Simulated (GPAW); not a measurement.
# Work function of 1T-CrSe2 monolayer at several levels

Wanted: work functions and dipole of 1T-CrSe2 monolayer, with the cost of each level.

Main program and level: GPAW 26.7.0; GPAW, PAW setups; layer in a repeated cell with vacuum, relaxation of atoms and in-plane cell, in the first sound run; inputs show where later runs differ.

## Step 1: Starting point

The cell holds 3 atoms: 2 Se and 1 Cr. Its edges and angles: a = 3.210 Å, b = 3.210 Å, c = 19.269 Å, α = 90.0°, β = 90.0°, γ = 120.0°. Vacuum lies along c.

## Step 2: Relaxation

The atoms are relaxed first, since the surface dipole, and with it the work function, follows the positions of the outer layers.

File run.py:

```python
import json
import numpy as np
from ase import Atoms
from ase.filters import FrechetCellFilter
from ase.optimize import BFGS
from gpaw import GPAW, PW

slab = Atoms(
    ['Se', 'Cr', 'Se'],
    positions=[
        [1.60500, 0.92665, 8.00000],
        [0.00000, 0.00000, 9.63436],
        [-0.00000, 1.85329, 11.26873]],
    cell=[[3.21, 0.0, 0.0], [-1.605, 2.77994, 0.0], [0.0, 0.0, 19.2687]],
    pbc=[True, True, True],
    magmoms=[0.0, 3.0, 0.0])

slab.calc = GPAW(mode=PW(600), xc='PBE', kpts={'size': (12, 12, 1), 'gamma': True},
                 occupations={'name': 'fermi-dirac', 'width': 0.05}, nbands='160%',
                 convergence={'density': 1e-05}, maxiter=200,
                 symmetry={'tolerance': 1e-3}, txt='slab.txt')
result = {}
# The in-plane cell is free; stress needs a cell that repeats along all three vectors
path = []
opt = BFGS(FrechetCellFilter(slab, mask=[1, 1, 0, 0, 0, 1]), maxstep=0.2)
opt.attach(lambda: path.append((slab.get_potential_energy(), slab.positions.tolist(), slab.get_forces().tolist())))
result['relaxed'] = bool(opt.run(fmax=0.02, steps=45))
result['path'] = path
result['cell'] = slab.cell.tolist()
print('in-plane lattice', slab.cell.cellpar().round(4)[[0, 1, 5]])
energy = slab.get_potential_energy()
fermi = slab.calc.get_fermi_level()
v = slab.calc.get_electrostatic_potential().mean((0, 1)) - fermi
n = slab.calc.get_pseudo_density().mean((0, 1))
L = slab.cell[2, 2]
z = np.arange(len(v)) * L / len(v)
low, high = slab.positions[:, 2].min(), slab.positions[:, 2].max()
below, above = np.interp([low - 5.8, high + 5.8], z, v)
slopes = [np.interp(x, z, np.gradient(v, z)) for x in (low - 5.8, high + 5.8)]
eps = np.array([[slab.calc.get_eigenvalues(k, s) for k in range(len(slab.calc.get_ibz_k_points()))]
                for s in range(slab.calc.get_number_of_spins())]) - fermi
top, bottom = eps[eps < 0].max(), eps[eps > 0].min()
dipole = slab.get_dipole_moment()[2]
print(f'energy {energy:.4f} eV, Fermi level {fermi:.4f} eV, dipole {dipole:.5f} e A')
print(f'potential 5.8 A off the faces, from the Fermi level: lower {below:.4f} eV, upper {above:.4f} eV')
print(f'slope of the potential there: lower {slopes[0]:.5f}, upper {slopes[1]:.5f} eV/A')
print(f'nearest levels on the mesh: {top:.4f} and {bottom:.4f} eV')
print('magnetic moment', round(slab.get_magnetic_moment(), 3))
result.update(energy=energy, fermi=fermi, dipole=dipole, below=below, above=above, slopes=slopes, edges=[top, bottom],
              z=z.tolist(), v=v.tolist(), n=n.tolist(), positions=slab.positions.tolist(),
              forces=slab.get_forces(apply_constraint=False).tolist(), moments=slab.get_magnetic_moments().tolist())
json.dump(result, open('result.json', 'w'))
```

The run is started by

```sh
$ OMP_NUM_THREADS=1 OPENBLAS_NUM_THREADS=1 python run.py
```

The program printed:

```text
Step          Energy          fmax
BFGS:    0      -17.503067        1.044798
BFGS:    1      -17.533725        0.934067
BFGS:    2      -17.686934        0.632242
BFGS:    3      -17.700041        0.601320
BFGS:    4      -17.748520        0.247877
BFGS:    5      -17.755537        0.082355
BFGS:    6      -17.756047        0.006848
in-plane lattice [  3.4506   3.4506 120.    ]
energy -17.7457 eV, Fermi level -1.9403 eV, dipole 0.00052 e A
potential 5.8 A off the faces, from the Fermi level: lower 5.5571 eV, upper 5.5560 eV
slope of the potential there: lower 0.00021, upper 0.00029 eV/A
nearest levels on the mesh: -0.0055 and 0.0034 eV
magnetic moment 2.162
```

Wall time 8.8 min (1 thread of Arm Neoverse V1, shared host); peak memory 0.44 GiB.

Numbers from this step:

- dipole along the normal: 5.21e-4 e·Å
- levels nearest the Fermi level on the mesh: -0.005548, 0.003428 eV from the Fermi level
- site moments: -0.1379, 2.402, -0.1379 μB
- sum of the site moments: 2.127 μB

Electrostatic potential energy of an electron (without an applied field's), less the Fermi level, planar mean against z:

z (Å), electrostatic potential energy of an electron (without an applied field's), less the Fermi level, planar mean (eV) and a bar from the least value:
```
      0.0        5.6 ##############################
      0.5        5.6 ##############################
      1.0        5.6 ##############################
      1.5        5.6 ##############################
      2.0        5.6 ##############################
      2.5        5.6 ##############################
      3.0        5.6 ##############################
      3.5        5.6 ##############################
      4.0        5.6 ##############################
      4.5        5.6 ##############################
      5.0        5.6 ##############################
      5.5        5.5 ##############################
      6.0        5.5 ##############################
      6.5        5.2 #############################
      7.0        3.9 ############################
      7.5       -1.7 ####################
      8.0      -16.3 #
      8.5      -10.6 ########
      9.0       -4.6 ################
      9.5      -10.8 ########
     10.0       -7.5 ############
     10.5       -5.2 ################
     11.0      -16.9 
     11.5       -8.9 ###########
     12.0        1.8 #########################
     12.5        4.7 #############################
     13.0        5.4 ##############################
     13.5        5.5 ##############################
     14.0        5.5 ##############################
     14.5        5.6 ##############################
     15.0        5.6 ##############################
     15.5        5.6 ##############################
     16.0        5.6 ##############################
     16.5        5.6 ##############################
     17.0        5.6 ##############################
     17.5        5.6 ##############################
     18.0        5.6 ##############################
     18.5        5.6 ##############################
     19.0        5.6 ##############################
```

The pseudo valence density, planar mean by z:

| z (Å) | pseudo valence density, planar mean (e/Å³) |
| --- | --- |
| 0.00 | 0 |
| 0.52 | 0 |
| 1.03 | 0 |
| 1.55 | 0 |
| 2.06 | 0 |
| 2.58 | 0 |
| 3.10 | 1.1e-6 |
| 3.61 | 3.7e-6 |
| 4.13 | 1.7e-5 |
| 4.65 | 7.5e-5 |
| 5.16 | 3.4e-4 |
| 5.68 | 0.00156 |
| 6.19 | 0.00734 |
| 6.71 | 0.0351 |
| 7.23 | 0.150 |
| 7.74 | 0.355 |
| 8.26 | 0.255 |
| 8.77 | 0.401 |
| 9.29 | 0.393 |
| 9.81 | 0.453 |
| 10.32 | 0.373 |
| 10.84 | 0.385 |
| 11.35 | 0.299 |
| 11.87 | 0.226 |
| 12.39 | 0.0583 |
| 12.90 | 0.0124 |
| 13.42 | 0.00261 |
| 13.94 | 5.6e-4 |
| 14.45 | 1.2e-4 |
| 14.97 | 2.8e-5 |
| 15.48 | 6.6e-6 |
| 16.00 | 1.3e-6 |
| 16.52 | 0 |
| 17.03 | 0 |
| 17.55 | 0 |
| 18.06 | 0 |
| 18.58 | 0 |
| 19.10 | 0 |

Site moment by atom:

| atom | site moment (μB) |
| --- | --- |
| Se1 | -0.14 |
| Cr2 | 2.40 |
| Se3 | -0.14 |

The relaxation lowered the energy of the cell by 0.254 eV (energies extrapolated to zero smearing; the optimiser's log prints free energies). The largest force left on a free atom is 0.0031 eV/Å.

## Step 3: The slab's potential

With the geometry fixed, the planar mean of the potential gives the vacuum level on each side.

This step: GPAW, PAW setups; slab in vacuum (GPAW 26.7.0).

The cell differs from the one that the last finished run ended in (c 19.269 → 18.993 Å).

Edit run.py of step 2 so:

```diff
@@ -3,4 +3,2 @@
 from ase import Atoms
-from ase.filters import FrechetCellFilter
-from ase.optimize import BFGS
 from gpaw import GPAW, PW
@@ -10,22 +8,15 @@
     positions=[
-        [1.60500, 0.92665, 8.00000],
-        [0.00000, 0.00000, 9.63436],
-        [-0.00000, 1.85329, 11.26873]],
-    cell=[[3.21, 0.0, 0.0], [-1.605, 2.77994, 0.0], [0.0, 0.0, 19.2687]],
-    pbc=[True, True, True],
+        [1.72529, 0.99610, 8.00000],
+        [-0.00000, -0.00000, 9.49638],
+        [-0.00000, 1.99219, 10.99277]],
+    cell=[[3.45058, -0.0, 0.0], [-1.72529, 2.98829, 0.0], [0.0, 0.0, 18.9928]],
+    pbc=[True, True, False],
     magmoms=[0.0, 3.0, 0.0])
 
-slab.calc = GPAW(mode=PW(600), xc='PBE', kpts={'size': (12, 12, 1), 'gamma': True},
+slab.calc = GPAW(mode=PW(400), xc='PBE', kpts={'size': (12, 12, 1), 'gamma': True},
                  occupations={'name': 'fermi-dirac', 'width': 0.05}, nbands='160%',
                  convergence={'density': 1e-05}, maxiter=200,
+                 poissonsolver={'dipolelayer': 'xy'},
                  symmetry={'tolerance': 1e-3}, txt='slab.txt')
 result = {}
-# The in-plane cell is free; stress needs a cell that repeats along all three vectors
-path = []
-opt = BFGS(FrechetCellFilter(slab, mask=[1, 1, 0, 0, 0, 1]), maxstep=0.2)
-opt.attach(lambda: path.append((slab.get_potential_energy(), slab.positions.tolist(), slab.get_forces().tolist())))
-result['relaxed'] = bool(opt.run(fmax=0.02, steps=45))
-result['path'] = path
-result['cell'] = slab.cell.tolist()
-print('in-plane lattice', slab.cell.cellpar().round(4)[[0, 1, 5]])
 energy = slab.get_potential_energy()
```

The program printed:

```text
energy -17.6930 eV, Fermi level -1.8869 eV, dipole -0.00008 e A
potential 5.8 A off the faces, from the Fermi level: lower 5.5533 eV, upper 5.5589 eV
slope of the potential there: lower -0.00006, upper 0.00006 eV/A
nearest levels on the mesh: -0.0074 and 0.0041 eV
magnetic moment 2.161
```

It took 42 s on 1 thread; peak memory 0.23 GiB.

This step gave:

```yaml
dipole_along_the_normal: -7.53e-5 e·Å
levels_nearest_the_fermi_level_on_the_mesh: -0.007403, 0.004127 eV from the Fermi level
upper_work_function: 5.559 eV
lower_work_function: 5.553 eV
site_moments: -0.1379, 2.400, -0.1379 μB
sum_of_the_site_moments: 2.124 μB
```

Table of electrostatic potential energy of an electron (without an applied field's), less the Fermi level, planar mean by z:

| z (Å) | electrostatic potential energy of an electron (without an applied field's), less the Fermi level, planar mean (eV) |
| --- | --- |
| 0 | 5.56 |
| 1 | 5.55 |
| 2 | 5.55 |
| 3 | 5.55 |
| 4 | 5.55 |
| 5 | 5.55 |
| 6 | 5.43 |
| 7 | 3.00 |
| 8 | -18.0 |
| 9 | -5.73 |
| 10 | -5.64 |
| 11 | -18.0 |
| 12 | 3.06 |
| 13 | 5.43 |
| 14 | 5.55 |
| 15 | 5.56 |
| 16 | 5.56 |
| 17 | 5.56 |
| 18 | 5.56 |

The pseudo valence density, planar mean oscillates, so the rows of the table below give means over windows of 1 Å about each position, cut where the curve ends. Its maxima inside the range that stand out by 2 % of the span (Å: e/Å³): 7.6: 0.355, 8.4: 0.426, 9.5: 0.488, 10.6: 0.426, 11.4: 0.355. Its minima: 8.0: 0.201, 8.9: 0.367, 10.1: 0.367, 11.0: 0.201.

The pseudo valence density, planar mean by z; means over each step:

| z (Å) | pseudo valence density, planar mean (e/Å³) |
| --- | --- |
| 4 | 2.6e-5 |
| 5 | 4.7e-4 |
| 6 | 0.00945 |
| 7 | 0.146 |
| 8 | 0.312 |
| 9 | 0.407 |
| 10 | 0.407 |
| 11 | 0.311 |
| 12 | 0.144 |
| 13 | 0.00929 |
| 14 | 4.5e-4 |
| 15 | 2.5e-5 |

The potential is flat to 5.8e-5 eV/Å where it is read, so the vacuum is wide enough.

## Step 4: OptPBE vdW: xc = "optPBE-vdW"

The same geometry under optPBE-vdW, to see how far the functional moves the levels against the vacuum (the van der Waals functionals take revPBE setups).

Edit run.py of step 3 so:

```diff
@@ -15,3 +15,3 @@
 
-slab.calc = GPAW(mode=PW(400), xc='PBE', kpts={'size': (12, 12, 1), 'gamma': True},
+slab.calc = GPAW(mode=PW(400), xc='optPBE-vdW', kpts={'size': (12, 12, 1), 'gamma': True},
                  occupations={'name': 'fermi-dirac', 'width': 0.05}, nbands='160%',
```

The program printed:

```text
energy -49.6266 eV, Fermi level -2.0587 eV, dipole -0.00008 e A
potential 5.8 A off the faces, from the Fermi level: lower 5.7813 eV, upper 5.7869 eV
slope of the potential there: lower -0.00006, upper 0.00006 eV/A
nearest levels on the mesh: -0.0000 and 0.0023 eV
magnetic moment 2.166
```

It took 54 s on 1 thread; peak memory 0.36 GiB.

Numbers from this step:

```yaml
dipole_along_the_normal: -7.55e-5 e·Å
levels_nearest_the_fermi_level_on_the_mesh: -3.36e-5, 0.002336 eV from the Fermi level
upper_work_function: 5.787 eV
lower_work_function: 5.781 eV
site_moments: -0.1346, 2.398, -0.1346 μB
sum_of_the_site_moments: 2.129 μB
```

Electrostatic potential energy of an electron (without an applied field's), less the Fermi level, planar mean against z:

z (Å), electrostatic potential energy of an electron (without an applied field's), less the Fermi level, planar mean (eV) and a bar from the least value:
```
      0.0        5.8 ##############################
      0.5        5.8 ##############################
      1.0        5.8 ##############################
      1.5        5.8 ##############################
      2.0        5.8 ##############################
      2.5        5.8 ##############################
      3.0        5.8 ##############################
      3.5        5.8 ##############################
      4.0        5.8 ##############################
      4.5        5.8 ##############################
      5.0        5.8 ##############################
      5.5        5.7 ##############################
      6.0        5.6 ##############################
      6.5        5.2 #############################
      7.0        3.1 ###########################
      7.5       -4.9 #################
      8.0      -18.0 
      8.5       -7.3 ##############
      9.0       -5.7 ###############
      9.5      -11.5 ########
     10.0       -5.6 ################
     10.5       -7.4 #############
     11.0      -17.9 
     11.5       -4.6 #################
     12.0        3.2 ###########################
     12.5        5.2 #############################
     13.0        5.6 ##############################
     13.5        5.7 ##############################
     14.0        5.8 ##############################
     14.5        5.8 ##############################
     15.0        5.8 ##############################
     15.5        5.8 ##############################
     16.0        5.8 ##############################
     16.5        5.8 ##############################
     17.0        5.8 ##############################
     17.5        5.8 ##############################
     18.0        5.8 ##############################
     18.5        5.8 ##############################
```

The pseudo valence density, planar mean oscillates, so the rows of the table below give means over windows of 1 Å about each position, cut where the curve ends. Its maxima inside the range that stand out by 2 % of the span (Å: e/Å³): 7.6: 0.354, 8.4: 0.425, 9.5: 0.490, 10.6: 0.425, 11.4: 0.354. Its minima: 8.0: 0.201, 8.9: 0.366, 10.1: 0.366, 11.0: 0.201.

Table of pseudo valence density, planar mean by z; means over each step:

z (Å), pseudo valence density, planar mean (e/Å³) and a bar:
```
        4      0.000 
        5      0.001 
        6      0.010 #
        7      0.146 ###########
        8      0.311 #######################
        9      0.407 ##############################
       10      0.406 ##############################
       11      0.311 #######################
       12      0.144 ###########
       13      0.010 #
       14      0.001 
       15      0.000
```

Force by atom:

| atom | x (eV/Å) | y (eV/Å) | z (eV/Å) | size |
| --- | --- | --- | --- | --- |
| Se1 | 0.000 | 0.000 | -0.293 | 0.293 |
| Cr2 | 0.000 | 0.000 | 0.000 | 0.000 |
| Se3 | 0.000 | 0.000 | 0.293 | 0.293 |

The upper face's work function is 5.787 eV, against 5.559 eV in the first plane-wave PBE run at this geometry.

## Step 5: Self-consistent run: xc = "vdW-DF2"

The same geometry under vdW-DF2, to see how far the functional moves the levels against the vacuum (the van der Waals functionals take revPBE setups).

Edit run.py of step 4 so:

```diff
@@ -15,3 +15,3 @@
 
-slab.calc = GPAW(mode=PW(400), xc='optPBE-vdW', kpts={'size': (12, 12, 1), 'gamma': True},
+slab.calc = GPAW(mode=PW(400), xc='vdW-DF2', kpts={'size': (12, 12, 1), 'gamma': True},
                  occupations={'name': 'fermi-dirac', 'width': 0.05}, nbands='160%',
```

The program printed:

```text
energy -194.6087 eV, Fermi level -2.1382 eV, dipole -0.00008 e A
potential 5.8 A off the faces, from the Fermi level: lower 5.9249 eV, upper 5.9304 eV
slope of the potential there: lower -0.00013, upper 0.00013 eV/A
nearest levels on the mesh: -0.0077 and 0.0011 eV
magnetic moment 2.163
```

The job ended after 52 s (1 thread; peak memory 0.36 GiB).

Numbers from this step:

| Property | Result |
| --- | --- |
| dipole along the normal | -7.56e-5 e·Å |
| levels nearest the Fermi level on the mesh | -0.007677, 0.001051 eV from the Fermi level |
| upper work function | 5.930 eV |
| lower work function | 5.925 eV |
| site moments | -0.1150, 2.347, -0.1150 μB |
| sum of the site moments | 2.117 μB |

Table of electrostatic potential energy of an electron (without an applied field's), less the Fermi level, planar mean by z:

z (Å), electrostatic potential energy of an electron (without an applied field's), less the Fermi level, planar mean (eV) and a bar from the least value:
```
      0.0        5.9 ##############################
      0.5        5.9 ##############################
      1.0        5.9 ##############################
      1.5        5.9 ##############################
      2.0        5.9 ##############################
      2.5        5.9 ##############################
      3.0        5.9 ##############################
      3.5        5.9 ##############################
      4.0        5.9 ##############################
      4.5        5.9 ##############################
      5.0        5.9 ##############################
      5.5        5.9 ##############################
      6.0        5.8 ##############################
      6.5        5.3 #############################
      7.0        3.2 ###########################
      7.5       -4.9 ################
      8.0      -18.1 
      8.5       -7.4 #############
      9.0       -5.9 ###############
      9.5      -11.7 ########
     10.0       -5.8 ###############
     10.5       -7.5 #############
     11.0      -18.0 
     11.5       -4.7 #################
     12.0        3.2 ###########################
     12.5        5.3 #############################
     13.0        5.8 ##############################
     13.5        5.9 ##############################
     14.0        5.9 ##############################
     14.5        5.9 ##############################
     15.0        5.9 ##############################
     15.5        5.9 ##############################
     16.0        5.9 ##############################
     16.5        5.9 ##############################
     17.0        5.9 ##############################
     17.5        5.9 ##############################
     18.0        5.9 ##############################
     18.5        5.9 ##############################
```

The upper face's work function is 5.930 eV, against 5.559 eV in the first plane-wave PBE run at this geometry.

(Continued in part 2 of 2.)

[Logs are printed without paths, hosts, clocks, repeated set-up lines and the standing remarks that a program may print on its own settings, such as how far it seeks lower states.]

[Hosts, paths, dates, database ids (printed as entryN), source tags and the programs' standing remarks are cut or masked in the printed files.]
